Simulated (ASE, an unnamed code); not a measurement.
# Antifluorite-type Na2S, size series (192 atoms): geometry optimisation, part 2 of 2

Wanted: the relaxed structure of antifluorite-type Na2S, size series (192 atoms) and its electronic structure.

unnamed code; Kohn-Sham DFT, PBEsol, PAW (set soft_2), plane waves.

The cell: 64 S and 128 Na. Sampling is at Γ alone, for a cell whose shortest periodic width is 13 Å.

So far. Step 3 (Relaxation): The relaxation changed the energy by -3.66 meV/atom, and atoms moved by 0.05 Å r.m.s., 0.12 Å at most.

## (5) Single point at the relaxed geometry

The electronic structure is read at the final geometry, in a run of its own.

input.yaml reads:

```yaml
crystal:
  lattice:
    - [13.08, 0.0, 0.0]
    - [0.0, 13.08, 0.0]
    - [0.0, 0.0, 26.16]
  atoms:
    - { symbol: S, position: [0.00021, 0.00023, 7.0e-05] }
    - { symbol: Na, position: [0.12526, 0.12527, 0.06255] }
    - { symbol: Na, position: [0.37525, 0.37528, 0.18751] }
    - { symbol: S, position: [0.00033, 0.25024, 0.12502] }
    - { symbol: Na, position: [0.12532, 0.37535, 0.18747] }
    - { symbol: Na, position: [0.37526, 0.12523, 0.06258] }
    - { symbol: S, position: [0.25026, 0.00029, 0.12507] }
    - { symbol: Na, position: [0.37519, 0.1253, 0.18752] }
    - { symbol: Na, position: [0.12524, 0.3753, 0.0625] }
    - { symbol: S, position: [0.25023, 0.25031, 4.0e-05] }
    - { symbol: Na, position: [0.37535, 0.37516, 0.06251] }
    - { symbol: Na, position: [0.12522, 0.1253, 0.18757] }
    - { symbol: S, position: [0.00021, 0.00036, 0.25004] }
    - { symbol: Na, position: [0.1251, 0.12539, 0.31258] }
    - { symbol: Na, position: [0.37491, 0.37553, 0.4375] }
    - { symbol: S, position: [6.0e-05, 0.25042, 0.37504] }
    - { symbol: Na, position: [0.12502, 0.37563, 0.43747] }
    - { symbol: Na, position: [0.37511, 0.12553, 0.31253] }
    - { symbol: S, position: [0.25003, 0.00052, 0.37509] }
    - { symbol: Na, position: [0.37494, 0.12551, 0.43758] }
    - { symbol: Na, position: [0.12507, 0.37532, 0.31246] }
    - { symbol: S, position: [0.25014, 0.25041, 0.25002] }
    - { symbol: Na, position: [0.37509, 0.37557, 0.31248] }
    - { symbol: Na, position: [0.12494, 0.1256, 0.43762] }
    - { symbol: S, position: [0.99992, 0.00047, 0.5001] }
    - { symbol: Na, position: [0.12504, 0.12539, 0.56262] }
    - { symbol: Na, position: [0.37488, 0.37531, 0.6875] }
    - { symbol: S, position: [0.99996, 0.25026, 0.62512] }
    - { symbol: Na, position: [0.12498, 0.37519, 0.68754] }
    - { symbol: Na, position: [0.37493, 0.12555, 0.56257] }
    - { symbol: S, position: [0.24992, 0.00041, 0.62511] }
    - { symbol: Na, position: [0.37492, 0.1253, 0.68763] }
    [... 154 atom lines left out ...]
    - { symbol: S, position: [0.75017, 0.50016, 0.875] }
    - { symbol: Na, position: [0.87519, 0.62527, 0.93747] }
    - { symbol: Na, position: [0.62502, 0.87509, 0.81249] }
    - { symbol: S, position: [0.74996, 0.75012, 0.75001] }
    - { symbol: Na, position: [0.87491, 0.87507, 0.8125] }
    - { symbol: Na, position: [0.62526, 0.62515, 0.93749] }
kpoints:
  mp_grid: { grid: [1, 1, 1] }
hamiltonian:
  xc: pbesol
scf:
  occupations: { method: fixed }
output:
  forces: true
  stress: true
  populations: true
  dos:
    method: { smearing: { sigma: 0.15 } }
    de: 0.1
    projected: { site_lists: { Na: [Na], S: [S] } }
  eigenvalues: true
  write_density: true
  write_potential: true
  volumetric_format: npy
  elf: true
```

Run with:

```console
> dft run input.yaml --threads 8 --pin off --max-ram 15872MiB --backend cpu --events-out ev --progress --plain --runs-dir out
```

Numbers of over 12 decimals in the logs are rounded to 6 here.

What it wrote:

```text
[...]
Crystal: 192 atoms, lattice volume = 4475.620 Å³
Basis set: ecut = 420 eV, 87423 PW (Γ), exchange–correlation on 180×180×360 points (8 copies of the dense FFT grid, shifted against one another)
Bands: 960, of which v1, the nominal top of the filled ones, is band 768 counted from 1 (767 counted from 0)
Symmetry: 1 space group operations
[...]
k-points: 1
[...]
SCF iter   1: F=—  HF=-245750.326846 eV  |F-HF|=—  |Δ(HF+E_count)|=         —  Δρ=3.86e-3  dr2=1.13e0  ethr=1.77e-3  ⟨swp⟩=4.0  Hψ=2795  notcnv=0  defer=186
[...]
SCF iter   8: F=-245749.868251 eV  HF=-245749.868251 eV  |F-HF|=1.96e-8  |Δ(HF+E_count)|=   2.37e-7  Δρ=6.14e-7  dr2=2.78e-8  ethr=6.51e-12  ⟨swp⟩=23.0  Hψ=8981  notcnv=0
SCF 1 converged in 8 iterations: F = -245749.868251 eV  dr2 = 2.78e-8
[...]
SCF converged after 8 iterations
Free energy (F): -245749.868251 eV
[...]
Internal energy: -245749.868251 eV  (E = F + TS)
E sigma→0 (E₀):  -245749.868251 eV
Fermi energy:    1.960586 eV
[...]
--- Forces (eV/Å), atoms counted from 1 ---
  atom   1  S     -0.00069393     0.00050071     0.00011686
  atom   2  Na     0.00047618    -0.00023424    -0.00013492
  atom   3  Na     0.00121803     0.00076280    -0.00064233
  atom   4  S     -0.00260276     0.00118472     0.00115400
  atom   5  Na    -0.00172524    -0.00117806     0.00093130
  atom   6  Na    -0.00070401    -0.00013328    -0.00217400
  atom   7  S     -0.00045876    -0.00009457     0.00054667
  atom   8  Na     0.00068576     0.00152547     0.00065447
  atom   9  Na     0.00192183     0.00033687     0.00021036
  atom  10  S      0.00050069    -0.00111037     0.00123104
  atom  11  Na    -0.00164510     0.00288634    -0.00004732
  atom  12  Na     0.00008162     0.00021531    -0.00111304
  atom  13  S      0.00004020    -0.00150987     0.00255265
  atom  14  Na     0.00006605     0.00046708    -0.00097576
[...]
atom 191  Na     0.00160843     0.00164222     0.00170479
  atom 192  Na    -0.00145331     0.00067233     0.00024217
  max |Σ_I F_I| component: 8.28e-7 eV/Å
--- Stress (GPa, compression-positive) ---
       -0.487863       0.000092       0.000024
        0.000092      -0.487868      -0.000038
        0.000024      -0.000038      -0.520084
  P = ⅓ Tr σ = -0.4986 GPa (-4.986 kbar)
--- Band table (eV) ---
[...]
--- Löwdin populations: 192 sites ---
  site symbol       q [e]
     0      S      7.1620
     1     Na      8.3723
     2     Na      8.3723
[...]
191     Na      8.3722
  spilling = 0.003895 (of n_electrons = 1536.000000)
```

The job ended after 1.9 min (8 threads of Arm Neoverse V2, shared host; peak memory 8.4 GiB; 15 min of CPU time).

Read from the output:

```
free energy                                      : -245749.8683 eV
free energy per atom                             : -1279.9472 eV/atom
SCF cycles                                       : 8
pressure                                         : -0.4986 GPa
r.m.s. force component                           : 0.00138 eV/Å
longest force                                    : 0.00465 eV/Å
Fermi energy                                     : 1.961 eV
gap (highest filled to lowest empty level) : 2.37 eV
spilling of the projection                       : 0.003895
```

Löwdin charges by element (they lack the spilled electrons, 0.031 e an atom on average):

| element | coordination | atoms | mean charge (e) | spread | least | most |
| --- | --- | --- | --- | --- | --- | --- |
| Na | all | 128 | 0.628 | 0 | 0.628 | 0.628 |
| S | all | 64 | -1.16 | 0 | -1.16 | -1.16 |

Density of states as counts of states in windows of 1 eV (from the Fermi level), total and the larger projections:

| from (eV) | to (eV) | total | S p | Na s | S s |
| --- | --- | --- | --- | --- | --- |
| -14 | -11 | 0.0 | 0.0 | 0.0 | 0.0 |
| -11 | -10 | 31.0 | 0.0 | 5.0 | 25.9 |
| -10 | -9 | 97.0 | 0.0 | 8.5 | 88.0 |
| -9 | -2 | 0.0 | 0.0 | 0.0 | 0.0 |
| -2 | -1 | 128.3 | 98.6 | 26.7 | 1.7 |
| -1 | 0 | 248.7 | 235.6 | 7.6 | 0.4 |
| 0 | 1 | 7.0 | 6.9 | 0.0 | 0.0 |
| 1 | 2 | 0.0 | 0.0 | 0.0 | 0.0 |
| 2 | 3 | 4.4 | 0.4 | 2.9 | 1.1 |
| 3 | 4 | 22.2 | 2.4 | 6.8 | 1.7 |
| 4 | 5 | 77.9 | 8.1 | 32.8 | 5.3 |

With fixed occupations the program's Fermi level is the highest filled level; weight inside the gap is the broadening of levels at its edges.

Between -26 and -14 eV lie 768 more states.

The stored curve holds about 1280 of the 1536 electrons; the rest, give or take the few that broadening carries across the Fermi level, lie in deeper levels below its range.

The levels nearest the highest filled one (over half full), pooled over k-points and spins:

| level less the highest filled one (eV) | occupation |
| --- | --- |
| -0.076 | 2 |
| -0.0759 | 2 |
| -0.0759 | 2 |
| -0.0014 | 2 |
| 0 | 2 |
| 0 | 2 |
| 2.37 | 0 |
| 3.00 | 0 |
| 3.00 | 0 |
| 3.69 | 0 |
| 3.69 | 0 |
| 3.69 | 0 |

Valence density in the ac plane at fractional y = 0.125, with atoms of Na within 0.2 Å of it. It is the smooth field of the valence electrons, not physical close to the nuclei.

Ten steps, logarithmic in the rise over the least value, from '0' (0 e/Å³) to '9' (12 e/Å³), each cell a mean:
```
0002431000001342000001342000000243100
0027996100015997200004898300003798500
0000110000000110000000110000000011000
0001431000001342000001342000000243100
0027996100015997200004898300003898500
0000110000000110000000110000000011000
0002431000001342000001342000000243100
0027996100015997200004898300003898500
0000110000000110000000111000000011000
0002431000001342000001342000000243100
0027996100015997200004898300003898500
0000110000000110000000010000000010000
0001331000001332000000242000000243100
0027996100015997200004898300003898500
0000110000000110000000110000000011000
0002431000001342000001342000000243100
0027996100015997200004898300003798500
0000110000000110000000110000000011000
0001431000001342000001342000000243100
0027996100015997200004898300003798500
0000110000000110000000110000000011000
0001331000001342000000242000000243100
0027996100015997200004898300003798500
0000110000000110000000111000000011000
```
Columns run along a (13.1 Å), rows up along c (26.2 Å). Atoms in or near the plane, at fractional coordinates: Na at (0.13, 0.06), Na at (0.38, 0.06), Na at (0.38, 0.19), Na at (0.13, 0.19), Na at (0.13, 0.31), Na at (0.38, 0.31), Na at (0.37, 0.44), Na at (0.12, 0.44), Na at (0.13, 0.56), Na at (0.37, 0.56), Na at (0.37, 0.69), Na at (0.12, 0.69), Na at (0.13, 0.81), Na at (0.38, 0.81) and more.

ELF in the ac plane at fractional y = 0.125, with atoms of Na within 0.2 Å of it. It is the smooth field of the valence electrons, not physical close to the nuclei.

Ten even steps from '0' (0.03) to '9' (0.56), each cell a mean:
```
7422332257521332146631232136631233125
0039888100018879300006979500004979700
8621111378731111268741111258852111147
6422331257521332146631332136631233125
0039888100018879300006979500004979700
8631111368731111268741111258852111147
7422331257521332146631332136631233126
0039888100018879300006979500005979700
8621111378731111268741111258852111147
6422332257521332146631332136631233125
0039888100018889300006979500005979700
8631111368731111268741111258852111147
7422331256521332147631332136631233136
0039788100018879300007979500005979700
8621111378731111268741111258852111147
6412331257521332146631232136631233125
0039888100018879300006979500004979700
8631111368731111268741111258852111147
7422332256521332147631232136631233126
0039888100018879300006979500004979700
8621111378731111268741111258852111147
6422331257521332146631232136631233125
0039888100018879300006979500004979700
8631111368731111268741111258852111147
```
Columns run along a (13.1 Å), rows up along c (26.2 Å). Atoms in or near the plane, at fractional coordinates: Na at (0.13, 0.06), Na at (0.38, 0.06), Na at (0.38, 0.19), Na at (0.13, 0.19), Na at (0.13, 0.31), Na at (0.38, 0.31), Na at (0.37, 0.44), Na at (0.12, 0.44), Na at (0.13, 0.56), Na at (0.37, 0.56), Na at (0.37, 0.69), Na at (0.12, 0.69), Na at (0.13, 0.81), Na at (0.38, 0.81) and more.

Mean Löwdin charges: Na +0.63, S -1.16 e (they miss 0.39 % of the electrons, so they add up to more than the cell's charge). The largest share in the top eV of filled states is S p (97 % of the projected weight), and in the lowest eV of empty states Na s (65 % of the projected weight).

A closer look about S181, picked at random: 13 atoms, nearest first, numbered in the order of the input, with positions taken from that point.

| atom | x | y | z | distance (Å) | bonds | Löwdin charge (e) |
| --- | --- | --- | --- | --- | --- | --- |
| S181 | 0.00 | 0.00 | 0.00 | 0.00 | 8 | -1.16 |
| Na180 | 1.63 | 1.63 | -1.64 | 2.83 | 4 | 0.63 |
| Na47 | -1.63 | -1.63 | 1.64 | 2.83 | 4 | 0.63 |
| Na182 | 1.64 | 1.63 | 1.63 | 2.83 | 4 | 0.63 |
| Na90 | -1.63 | 1.64 | 1.63 | 2.83 | 4 | 0.63 |
| Na27 | -1.64 | -1.63 | -1.64 | 2.83 | 4 | 0.63 |
| Na141 | 1.64 | -1.64 | 1.63 | 2.83 | 4 | 0.63 |
| Na125 | 1.63 | -1.64 | -1.64 | 2.83 | 4 | 0.63 |
| Na80 | -1.64 | 1.64 | -1.63 | 2.83 | 4 | 0.63 |
| S124 | 0.00 | -3.27 | -3.27 | 4.62 | 8 | -1.16 |
| S91 | -3.27 | 0.00 | 3.27 | 4.62 | 8 | -1.16 |
| S190 | 3.27 | 3.27 | 0.00 | 4.62 | 8 | -1.16 |
| S175 | 3.27 | 0.00 | -3.27 | 4.62 | 8 | -1.16 |

The column of bonds counts only the pairs Na-S within 3.23 Å; other neighbours, such as metal atoms beside each other in a compound, aren't counted, and periodic images can show an atom twice.

## (6) Outcome

| Item | Value |
| --- | --- |
| energy change in the relaxation | -3.657 meV/atom |
| r.m.s. displacement | 0.05 Å |
| largest displacement | 0.118 Å |
| free energy per atom | -1279.9472 eV/atom |
| density | 1.853 g/cm³ |
| pressure | -0.4986 GPa |
| r.m.s. force component | 0.00138 eV/Å |
| gap (highest filled to lowest empty level) | 2.37 eV |
| wall time of the 3 DFT runs | 5.9 min |

What this shows: Relaxation lowers the energy by 3.66 meV/atom and moves atoms by 0.05 Å r.m.s.; the r.m.s. force component goes from 0.096 to 0.0014 eV/Å, the pressure goes from -0.44 to -0.50 GPa, and the gap from 2.33 to 2.37 eV. By the final cutoffs no bond was broken or made. The r.m.s. move is of the size of the random displacements put into the start (0.052 Å r.m.s. in three dimensions). First to last step the energy falls by 0.702 eV; the largest move, 0.12 Å, is that of Na38. The Na-S bonds go from 2.833 Å (spread 0.041) to 2.832 Å (spread 0.001). By these cutoffs all Na atoms have 4 and all S atoms have 8 bonded neighbours. Between filled and empty levels lie 2.37 eV at Γ alone; the mesh holds the band edges only if they fold onto it, so the gap at this level can be narrower or closed, while semilocal functionals tend to narrow gaps against experiment.

[Logs are printed without paths, hosts, clocks, repeated set-up lines and the standing remarks that a program may print on its own settings, such as how far it seeks lower states.]

[Hosts, paths, dates, database ids (printed as entryN), source tags and the programs' standing remarks are cut or masked in the printed files.]
